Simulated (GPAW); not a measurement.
# Collinear magnetic orders of 1 ML Co on Nb(001), 3 substrate layers with GPAW

Wanted: the moments of 1 ML Co on Nb(001), 3 substrate layers and the energy of each order that was tried.

Calculated with GPAW 26.7.0; PBE; plane waves with GPAW's PAW setups, scalar-relativistic.

**1. Starting point**

The cell holds 4 atoms: 3 Nb and 1 Co. Its edges and angles: a = 3.328 Å, b = 3.328 Å, c = 18.633 Å, α = 90.0°, β = 90.0°, γ = 90.0°. pseudomorphic film on the substrate's lattice, hard-sphere layer spacings, unrelaxed, 14 A of vacuum. Vacuum lies along c.

**2. Start 1: ferro +**

Parallel moments need no larger cell; this start tests for a ferromagnetic state only.

The input, order1.py:

```python
import json
import numpy as np
from ase import Atoms
from ase.parallel import paropen, parprint
from gpaw import GPAW

atoms = Atoms(['Nb', 'Nb', 'Nb', 'Co'],
    cell=[[3.3279, 0.0, 0.0],
         [0.0, 3.3279, 0.0],
         [0.0, 0.0, 18.633329]],
    scaled_positions=[[0.0, 0.0, 0.375671],
         [0.5, 0.5, 0.464971],
         [0.0, 0.0, 0.55427],
         [0.5, 0.5, 0.624329]],
    pbc=True,
    magmoms=[0.0, 0.0, 0.0, 2.0])
atoms.calc = GPAW(mode={'name': 'pw', 'ecut': 500},
    xc='PBE',
    kpts={'size': (10, 10, 1), 'gamma': True},
    occupations={'name': 'fermi-dirac', 'width': 0.05},
    convergence={'density': 1e-05, 'energy': 1e-05},
    maxiter=250,
    symmetry={'tolerance': 1e-4},
    txt='order1.txt')
e = atoms.get_potential_energy(force_consistent=True)
res = {'free_energy': e, 'energy_sigma0': atoms.get_potential_energy(), 'fermi_energy': atoms.calc.get_fermi_level()}
res['moments'] = atoms.get_magnetic_moments().tolist()
res['total'] = atoms.get_magnetic_moment()
parprint('site moments (muB):', np.round(res['moments'], 3))
parprint(f"total moment: {res['total']:.3f} muB")
parprint(f'free energy: {e:.6f} eV')
atoms.calc.write('order1.gpw')
with paropen('results.json', 'w') as f:
    json.dump(res, f)
```

Command:

```bash
$ OMP_NUM_THREADS=1 mpirun -n 4 gpaw python order1.py > order1.log
```

Output:

```text
site moments (muB): [-0.056  0.032 -0.152  1.141]
total moment: 0.877 muB
free energy: -35.816312 eV

--- order1.txt ---
Input parameters:
  mode=PW(ecut=500),
  convergence={'density': 1e-05, 'energy': 1e-05},
  kpts=MonkhorstPack(size=(10, 10, 1), gamma=True),
  maxiter=250,
  occupations=Occupations(name='fermi-dirac', width=0.05),
  symmetry=Symmetry(tolerance=0.0001),
  xc=XC(name='PBE')

Diagonalizing LCAO Hamiltonian
Converting LCAO to pw mode
   .-------.
  /|       |
 * |       |
 | |       |
 | |       |
 | |       |
 | |       |
 | |       |
 | |       |
 | |       |
 | |  Co   |
 | |       |
 Nb|       |
 | |  Nb   |
 | |       |
 | |       |
 Nb|       |
 | |       |
 | |       |
 | |       |
 | |       |
 | |       |
 | |       |
 | .-------.
 |/       /
 *-------*

Atoms  # Å, Bohr magnetons
|   | symbol |        x |        y |         z |    initial magnetic moments |
|---|--------|----------|----------|-----------|-----------------------------|
| 0 |     Nb | 0.000000 | 0.000000 |  7.000001 | ( 0.0000,  0.0000,  0.0000) |
| 1 |     Nb | 1.663950 | 1.663950 |  8.663958 | ( 0.0000,  0.0000,  0.0000) |
| 2 |     Nb | 0.000000 | 0.000000 | 10.327895 | ( 0.0000,  0.0000,  0.0000) |
| 3 |     Co | 1.663950 | 1.663950 | 11.633328 | ( 0.0000,  0.0000,  2.0000) |

Unit cell  # Å
| periodic |        x |        y |         z |   lengths |    angles |
|----------|----------|----------|-----------|-----------|-----------|
|      yes | 3.327900 | 0.000000 |  0.000000 |  3.327900 | 90.000000 |
|      yes | 0.000000 | 3.327900 |  0.000000 |  3.327900 | 90.000000 |
|      yes | 0.000000 | 0.000000 | 18.633329 | 18.633329 | 90.000000 |

Number of symmetries: 8

BZ-sampling:
  Number of BZ points: 100
  Number of IBZ points: 21

  Monkhorst-Pack size: [10, 10, 1]
  Monkhorst-Pack shift: [0.05, 0.05, 0.0]

K-points  # in reciprocal-cell coordinates
|     |                                coordinates |     weight |
|-----|--------------------------------------------|------------|
|   0 | (  0.00000000,   0.00000000,   0.00000000) | 0.01000000 |
|   1 | (  0.10000000,   0.00000000,   0.00000000) | 0.04000000 |
|   2 | (  0.10000000,   0.10000000,   0.00000000) | 0.04000000 |
|   3 | (  0.20000000,   0.00000000,   0.00000000) | 0.04000000 |
|   4 | (  0.20000000,   0.10000000,   0.00000000) | 0.08000000 |
|   5 | (  0.20000000,   0.20000000,   0.00000000) | 0.04000000 |
|   6 | (  0.30000000,   0.00000000,   0.00000000) | 0.04000000 |
|   7 | (  0.30000000,   0.10000000,   0.00000000) | 0.08000000 |
|   8 | (  0.30000000,   0.20000000,   0.00000000) | 0.08000000 |
|   9 | (  0.30000000,   0.30000000,   0.00000000) | 0.04000000 |
| ... |                                            |            |
|  20 | (  0.50000000,   0.50000000,   0.00000000) | 0.01000000 |

Plane wave coefficients: 5280
Cutoff: 500.0 eV

Spin-components: 2 (collinear spins)
Bands:           34
Projectors:      24
Spin-degeneracy: 1
Datatype:        complex128

Parallelization:
  kpt:    4
  domain: 1
  band:   1

Density:
  Valence electrons: 48.0
  Components: 2
  Grid points: [18 18 98]
  Charge: 0.0  # |e|

Potential:
  Grid points: [18 18 98]

species:
  Nb:
    name:    Niobium
    Z:       41.0
    valence: 13
    core:    28
    charge:  0.0  # [|e|]
    compensation charges:
      type: gauss
      rc: 0.40  # [Å]
      lmax: 2
    cutoffs:
      filter: 2.35  # [Å]
      core: 1.51  # [Å]
    projectors
    | kind |    occ | energy [eV] | rcut [Å] |
    |------|--------|-------------|----------|
    |   4s |  2.000 |     -58.361 |    1.323 |
    |   5s |  1.000 |      -3.980 |    1.323 |
    |   4p |  6.000 |     -34.526 |    1.323 |
    |   5p |  0.000 |      -1.111 |    1.323 |
    |   4d |  4.000 |      -3.041 |    1.244 |
    |    d |        |      24.171 |    1.244 |

    Using partial waves for Nb as LCAO basis

  Co:
    name:    Cobalt
    Z:       27.0
    valence: 9
    core:    18
    charge:  0.0  # [|e|]
    compensation charges:
      type: gauss
      rc: 0.32  # [Å]
      lmax: 2
    cutoffs:
      filter: 1.87  # [Å]
      core: 2.55  # [Å]
    projectors
    | kind |    occ | energy [eV] | rcut [Å] |
    |------|--------|-------------|----------|
    |   4s |  2.000 |      -5.469 |    1.005 |
    |   4p |  0.000 |      -1.277 |    1.058 |
    |   3d |  7.000 |      -8.205 |    1.005 |
    |    s |        |      21.742 |    1.005 |
    |    p |        |      25.934 |    1.058 |
    |    d |        |      19.007 |    1.005 |

    Using partial waves for Co as LCAO basis

Reference energy: -349621.153273  # eV

eigensolver:
  PPCG
  Converge bands: occupied
  niter=2

density mixing:
  MSR1-Mixer
  Pratt-step length: 0.05
  Maximum mixing coefficient: 0.75
  Old densities: 10
  SVD Regularization: 0.005
  Good broyden scale: 1.0
  Trust region scale: 1.0
  Backstep threshold: 4.0
  History deletion threshold: 6.0
  Fourier metric: weight=20.0, sigma=0.015

occupation numbers:
  Fermi-Dirac:
    width: 0.0500  # eV

poisson solver:
  ecut: 4000.0  # eV

xc functional:
  name: PBE with 2 nearest neighbor stencil

convergence criteria:
- Maximum integral of absolute [dens]ity change: 1e-05 electrons / valence electron
- Maximum [total energy] change in last 3 cyles: 1e-05 eV / valence electron
- Maximum integral of absolute [eigenst]ate change: 4e-08 eV^2 / valence electron
maximum number of iterations: 250

SCF iterations
|iter     |      energy | eigst |  dens |  magmom |
|---------|-------------|-------|-------|---------|
|iter:   1|       0s |  -41.743607 | +0.16 |       |  +2.0052|
|iter:   2|       4s |  -40.287473 | -0.79 | -0.73 |  +1.9231|
|iter:   3|       8s |  -38.837261 | -1.27 | -0.78 |  +1.9375|
|iter:   4|      12s |  -38.539473 | -0.57 | -0.82 |  +1.7503|
|iter:   5|      15s |  -36.478683 | -1.29 | -0.80 |  +1.7236|
|iter:   6|      19s |  -36.258959 | -1.34 | -1.12 |  +1.5581|
|iter:   7|      23s |  -35.766511 | -1.50 | -1.10 |  +1.4431|
|iter:   8|      26s |  -35.767039 | -2.20 | -1.55 |  +1.3289|
|iter:   9|      30s |  -35.898816 | -2.36 | -1.72 |  +1.2083|
|iter:  10|      34s |  -35.834084 | -2.26 | -1.51 |  +1.1472|
|iter:  11|      38s |  -35.786597 | -2.72 | -1.66 |  +1.0392|
|iter:  12|      41s |  -35.788287 | -3.87 | -2.36 |  +1.0095|
|iter:  13|      45s |  -35.789687 | -3.93 | -2.41 |  +0.9583|
|iter:  14|      49s |  -35.790370 | -4.23 | -2.69 |  +0.9283|
|iter:  15|      53s |  -35.790876 | -4.62 | -3.05 |  +0.9077|
|iter:  16|      57s |  -35.790788 | -4.72 | -3.00 |  +0.9041|
|iter:  17|      61s |  -35.790834c| -5.19 | -3.14 |  +0.8995|
|iter:  18|      64s |  -35.790919c| -5.19 | -3.24 |  +0.8971|
|iter:  19|      68s |  -35.790866c| -5.90 | -3.26 |  +0.8938|
|iter:  20|      72s |  -35.790887c| -6.00 | -3.59 |  +0.8887|
|iter:  21|      76s |  -35.790885c| -6.72 | -3.81 |  +0.8858|
|iter:  22|      80s |  -35.790882c| -6.96 | -4.07 |  +0.8820|
|iter:  23|      83s |  -35.790880c| -6.92 | -4.12 |  +0.8794|
|iter:  24|      87s |  -35.790874c| -7.12 | -4.18 |  +0.8778|
|iter:  25|      89s |  -35.790875c| -7.54c| -4.35 |  +0.8773|
|iter:  26|      91s |  -35.790875c| -7.75c| -4.86 |  +0.8771|
|iter:  27|      93s |  -35.790875c| -7.79c| -4.88 |  +0.8770|
|iter:  28|      95s |  -35.790875c| -7.78c| -4.81 |  +0.8770|
|iter:  29|      96s |  -35.790875c| -8.41c| -5.45c|  +0.8769|

Converged in 29 steps
Energy contributions relative to reference atoms: (reference = -349621.153273)

Energy contributions:
  Kinetic:         -15.291548
  Coulomb:          -0.888301
  Zero:             -0.046591
  External:          0.000000
  Xc:              -19.538998
  Entropy:          -0.050874
  Spinorbit:         0.000000
  ----------------------------
  Free energy:     -35.816312
  Extrapolated:    -35.790875

dipole moment: (-24.362519, -24.362519, -0.063478)  # |e|*Ang

Total magnetic moment: (0.000000, 0.000000, 0.876915)

Local magnetic moments
|        x |        y |         z |
|----------|----------|-----------|
| 0.000000 | 0.000000 | -0.056298 |  # Nb   0
| 0.000000 | 0.000000 |  0.031836 |  # Nb   1
| 0.000000 | 0.000000 | -0.151984 |  # Nb   2
| 0.000000 | 0.000000 |  1.141283 |  # Co   3

Fermi level: 1.044
Eigenvalues  # (at kpt = [0.000, 0.000, 0.000])
| band index |      eig [eV] | occ [0-1] |      eig [eV] | occ [0-1] |
|------------|---------------|-----------|---------------|-----------|
|          0 |       -54.021 |     1.000 |       -54.059 |     1.000 |
|        ... |               |           |               |           |
|         15 |        -2.131 |     1.000 |        -2.075 |     1.000 |
|         16 |        -1.430 |     1.000 |        -1.025 |     1.000 |
|         17 |        -1.381 |     1.000 |        -0.968 |     1.000 |
|         18 |        -0.419 |     1.000 |         0.204 |     1.000 |
|         19 |        -0.375 |     1.000 |         0.487 |     1.000 |
|         20 |        -0.375 |     1.000 |         0.487 |     1.000 |
|         21 |         0.188 |     1.000 |         0.915 |     0.929 |
|         22 |         0.361 |     1.000 |         1.066 |     0.390 |
|         23 |         1.186 |     0.054 |         1.154 |     0.098 |
|         24 |         1.187 |     0.054 |         1.154 |     0.098 |
|         25 |         1.187 |     0.054 |         1.244 |     0.018 |
|         26 |         1.825 |     0.000 |         1.865 |     0.000 |
|         27 |         1.992 |     0.000 |         1.927 |     0.000 |
|         28 |         1.992 |     0.000 |         1.927 |     0.000 |
|         29 |         2.690 |     0.000 |         2.833 |     0.000 |
|        ... |               |           |               |           |
|         33 |         4.175 |     0.000 |         4.152 |     0.000 |

No gap
No difference between direct/indirect transitions
```

Run time: 1.7 min. Hardware: 4 MPI ranks of Arm Neoverse V1, shared host; peak memory 1.1 GiB.

Spin moment in the augmentation sphere by atom:

```tsv
atom	spin moment in the augmentation sphere (μB)
Nb1	-0.06
Nb2	0.03
Nb3	-0.15
Co4	1.14
```

Read from the output:

```yaml
magnetization: 0.8769 μB
final_state: ferromagnetic
```

After 29 cycles the largest moment stands at 1.14 μB.

**3. Start 2: antiferro q=(1/2,1/2,0) +-**

An opposed order shows whether the pairs that it reverses prefer unlike signs.

This order needs a doubled cell of 8 atoms. Its mesh is chosen so that both cells sample the same points.

The input, order2.py:

```python
import json
import numpy as np
from ase import Atoms
from ase.parallel import paropen, parprint
from gpaw import GPAW

atoms = Atoms(['Nb', 'Nb', 'Nb', 'Nb', 'Nb', 'Nb', 'Co', 'Co'],
    cell=[[6.6558, 0.0, 0.0],
         [3.3279, 3.3279, 0.0],
         [0.0, 0.0, 18.633329]],
    scaled_positions=[[0.0, 0.0, 0.375671],
         [0.5, 0.0, 0.375671],
         [0.0, 0.5, 0.464971],
         [0.5, 0.5, 0.464971],
         [0.0, 0.0, 0.55427],
         [0.5, 0.0, 0.55427],
         [0.0, 0.5, 0.624329],
         [0.5, 0.5, 0.624329]],
    pbc=True,
    magmoms=[0.0, 0.0, 0.0, 0.0, 0.0, 0.0, 2.0, -2.0])
atoms.calc = GPAW(mode={'name': 'pw', 'ecut': 500},
    xc='PBE',
    kpts={'size': (5, 10, 1), 'gamma': True},
    occupations={'name': 'fermi-dirac', 'width': 0.05},
    convergence={'density': 1e-05, 'energy': 1e-05},
    maxiter=250,
    symmetry={'tolerance': 1e-4},
    txt='order2.txt')
e = atoms.get_potential_energy(force_consistent=True)
res = {'free_energy': e, 'energy_sigma0': atoms.get_potential_energy(), 'fermi_energy': atoms.calc.get_fermi_level()}
res['moments'] = atoms.get_magnetic_moments().tolist()
res['total'] = atoms.get_magnetic_moment()
parprint('site moments (muB):', np.round(res['moments'], 3))
parprint(f"total moment: {res['total']:.3f} muB")
parprint(f'free energy: {e:.6f} eV')
atoms.calc.write('order2.gpw')
with paropen('results.json', 'w') as f:
    json.dump(res, f)
```

Command:

```bash
$ OMP_NUM_THREADS=1 mpirun -n 4 gpaw python order2.py > order2.log
```

Output:

```text
site moments (muB): [ 0.     0.     0.039 -0.039  0.    -0.     1.304 -1.304]
total moment: 0.000 muB
free energy: -71.686128 eV

--- order2.txt ---
Input parameters:
  mode=PW(ecut=500),
  convergence={'density': 1e-05, 'energy': 1e-05},
  kpts=MonkhorstPack(size=(5, 10, 1), gamma=True),
  maxiter=250,
  occupations=Occupations(name='fermi-dirac', width=0.05),
  symmetry=Symmetry(tolerance=0.0001),
  xc=XC(name='PBE')

Diagonalizing LCAO Hamiltonian
Converting LCAO to pw mode

            Co      Co

       Nb      Nb
            Nb      Nb

       Nb      Nb

Atoms  # Å, Bohr magnetons
|   | symbol |        x |        y |         z |    initial magnetic moments |
|---|--------|----------|----------|-----------|-----------------------------|
| 0 |     Nb | 0.000000 | 0.000000 |  7.000001 | ( 0.0000,  0.0000,  0.0000) |
| 1 |     Nb | 3.327900 | 0.000000 |  7.000001 | ( 0.0000,  0.0000,  0.0000) |
| 2 |     Nb | 1.663950 | 1.663950 |  8.663958 | ( 0.0000,  0.0000,  0.0000) |
| 3 |     Nb | 4.991850 | 1.663950 |  8.663958 | ( 0.0000,  0.0000,  0.0000) |
| 4 |     Nb | 0.000000 | 0.000000 | 10.327895 | ( 0.0000,  0.0000,  0.0000) |
| 5 |     Nb | 3.327900 | 0.000000 | 10.327895 | ( 0.0000,  0.0000,  0.0000) |
| 6 |     Co | 1.663950 | 1.663950 | 11.633328 | ( 0.0000,  0.0000,  2.0000) |
| 7 |     Co | 4.991850 | 1.663950 | 11.633328 | ( 0.0000,  0.0000, -2.0000) |

Unit cell  # Å
| periodic |        x |        y |         z |   lengths |    angles |
|----------|----------|----------|-----------|-----------|-----------|
|      yes | 6.655800 | 0.000000 |  0.000000 |  6.655800 | 90.000000 |
|      yes | 3.327900 | 3.327900 |  0.000000 |  4.706361 | 90.000000 |
|      yes | 0.000000 | 0.000000 | 18.633329 | 18.633329 | 45.000000 |

Number of symmetries: 2

BZ-sampling:
  Number of BZ points: 50
  Number of IBZ points: 26

  Monkhorst-Pack size: [5, 10, 1]
  Monkhorst-Pack shift: [0.0, 0.05, 0.0]

Plane wave coefficients: 10529
Cutoff: 500.0 eV

Spin-components: 2 (collinear spins)
Bands:           62
Projectors:      48
Spin-degeneracy: 1
Datatype:        complex128

Parallelization:
  kpt:    4
  domain: 1
  band:   1

Density:
  Valence electrons: 96.0
  Components: 2
  Grid points: [35 25 98]
  Charge: 0.0  # |e|

Potential:
  Grid points: [35 25 98]

[... setups left out ...]
Reference energy: -699242.306546  # eV

eigensolver:
  PPCG
  Converge bands: occupied
  niter=2

density mixing:
  MSR1-Mixer
  Pratt-step length: 0.05
  Maximum mixing coefficient: 0.75
  Old densities: 10
  SVD Regularization: 0.005
  Good broyden scale: 1.0
  Trust region scale: 1.0
  Backstep threshold: 4.0
  History deletion threshold: 6.0
  Fourier metric: weight=20.0, sigma=0.015

occupation numbers:
  Fermi-Dirac:
    width: 0.0500  # eV

poisson solver:
  ecut: 4000.0  # eV

xc functional:
  name: PBE with 2 nearest neighbor stencil

convergence criteria:
- Maximum integral of absolute [dens]ity change: 1e-05 electrons / valence electron
- Maximum [total energy] change in last 3 cyles: 1e-05 eV / valence electron
- Maximum integral of absolute [eigenst]ate change: 4e-08 eV^2 / valence electron
maximum number of iterations: 250

SCF iterations
|iter     |      energy | eigst |  dens |  magmom |
|---------|-------------|-------|-------|---------|
|iter:   1|       0s |  -83.489839 | +0.19 |       |  -0.0000|
|iter:   2|      21s |  -79.901547 | -0.48 | -0.74 |  -0.0000|
|iter:   3|      41s |  -77.520296 | -0.95 | -0.83 |  +0.0000|
|iter:   4|      61s |  -75.636735 | -0.44 | -0.83 |  +0.0000|
|iter:   5|      82s |  -72.947050 | -1.23 | -0.89 |  -0.0000|
|iter:   6|     103s |  -72.210214 | -1.31 | -1.15 |  +0.0000|
|iter:   7|     123s |  -71.631369 | -1.28 | -1.24 |  -0.0001|
|iter:   8|     143s |  -71.625776 | -2.26 | -1.68 |  +0.0011|
|iter:   9|     163s |  -72.194022 | -1.72 | -1.78 |  -0.0280|
|iter:  10|     184s |  -71.647560 | -1.81 | -1.32 |  +0.0028|
[... 17 iterations left out ...]
|iter:  28|     545s |  -71.636845c| -7.52c| -4.66 |  +0.0001|
|iter:  29|     565s |  -71.636844c| -7.52c| -4.49 |  +0.0001|
|iter:  30|     585s |  -71.636856c| -6.99 | -4.56 |  +0.0001|
|iter:  31|     605s |  -71.636845c| -7.30 | -4.13 |  +0.0001|
|iter:  32|     615s |  -71.636846c| -7.87c| -4.92 |  +0.0001|
|iter:  33|     625s |  -71.636847c| -7.64c| -4.91 |  +0.0001|
|iter:  34|     645s |  -71.636847c| -8.24c| -4.81 |  +0.0001|
|iter:  35|     660s |  -71.636845c| -7.70c| -4.58 |  +0.0001|
|iter:  36|     669s |  -71.636846c| -8.00c| -4.80 |  +0.0001|
|iter:  37|     678s |  -71.636847c| -8.65c| -5.27c|  +0.0001|

Converged in 37 steps
Energy contributions relative to reference atoms: (reference = -699242.306546)

Energy contributions:
  Kinetic:         -29.571149
  Coulomb:          -2.610453
  Zero:             -0.093328
  External:          0.000000
  Xc:              -39.312636
  Entropy:          -0.098563
  Spinorbit:         0.000000
  ----------------------------
  Free energy:     -71.686128
  Extrapolated:    -71.636847

dipole moment: (-139.628181, -48.722885, -0.112425)  # |e|*Ang

Total magnetic moment: (0.000000, 0.000000, 0.000092)

Local magnetic moments
|        x |        y |         z |
|----------|----------|-----------|
| 0.000000 | 0.000000 |  0.000044 |  # Nb   0
| 0.000000 | 0.000000 |  0.000045 |  # Nb   1
| 0.000000 | 0.000000 |  0.039331 |  # Nb   2
| 0.000000 | 0.000000 | -0.039340 |  # Nb   3
| 0.000000 | 0.000000 |  0.000004 |  # Nb   4
| 0.000000 | 0.000000 | -0.000000 |  # Nb   5
| 0.000000 | 0.000000 |  1.303854 |  # Co   6
| 0.000000 | 0.000000 | -1.303907 |  # Co   7

Fermi level: 1.062
Eigenvalues  # (at kpt = [0.000, 0.000, 0.000])
| band index |      eig [eV] | occ [0-1] |      eig [eV] | occ [0-1] |
|------------|---------------|-----------|---------------|-----------|
|          0 |       -54.039 |     1.000 |       -54.039 |     1.000 |
|        ... |               |           |               |           |
|         37 |        -0.708 |     1.000 |        -0.708 |     1.000 |
|         38 |        -0.047 |     1.000 |        -0.047 |     1.000 |
|         39 |        -0.047 |     1.000 |        -0.047 |     1.000 |
|         40 |         0.034 |     1.000 |         0.034 |     1.000 |
|         41 |         0.112 |     1.000 |         0.112 |     1.000 |
|         42 |         0.177 |     1.000 |         0.177 |     1.000 |
|         43 |         0.478 |     1.000 |         0.478 |     1.000 |
|         44 |         0.478 |     1.000 |         0.478 |     1.000 |
|         45 |         1.109 |     0.281 |         1.109 |     0.281 |
|         46 |         1.173 |     0.098 |         1.173 |     0.098 |
|         47 |         1.194 |     0.066 |         1.194 |     0.066 |
|         48 |         1.194 |     0.066 |         1.194 |     0.066 |
|         49 |         1.221 |     0.040 |         1.221 |     0.040 |
|         50 |         1.859 |     0.000 |         1.859 |     0.000 |
|         51 |         1.960 |     0.000 |         1.960 |     0.000 |
|         52 |         1.960 |     0.000 |         1.960 |     0.000 |
|        ... |               |           |               |           |
|         61 |         4.311 |     0.000 |         4.312 |     0.000 |

No gap
No difference between direct/indirect transitions
```

The job ended after 12 min (4 MPI ranks; peak memory 2.2 GiB).

Spin moment in the augmentation sphere by atom:

```tsv
atom	spin moment in the augmentation sphere (μB)
Nb1	0.00
Nb2	0.00
Nb3	0.04
Nb4	-0.04
Nb5	0.00
Nb6	0.00
Co7	1.30
Co8	-1.30
```

This step gave:

```
magnetization : 0 μB
final state   : antiferromagnetic
```

It lies 26.8 meV a seeded atom under the first start, and its largest moment is 1.30 μB against 1.14 μB.

[end of part 1 of 2]

[Logs and program files are shortened in this print: banners, set-up blocks, solver, clock and traceback lines can be left out without a mark of their own.]

[Logs are printed without paths, hosts, clocks, repeated set-up lines and the standing remarks that a program may print on its own settings, such as how far it seeks lower states.]

[Hosts, paths, dates, database ids (printed as entryN), source tags and the programs' standing remarks are cut or masked in the printed files.]

[Where a cell is said to come from a database of computed structures, the database is the Materials Project.]
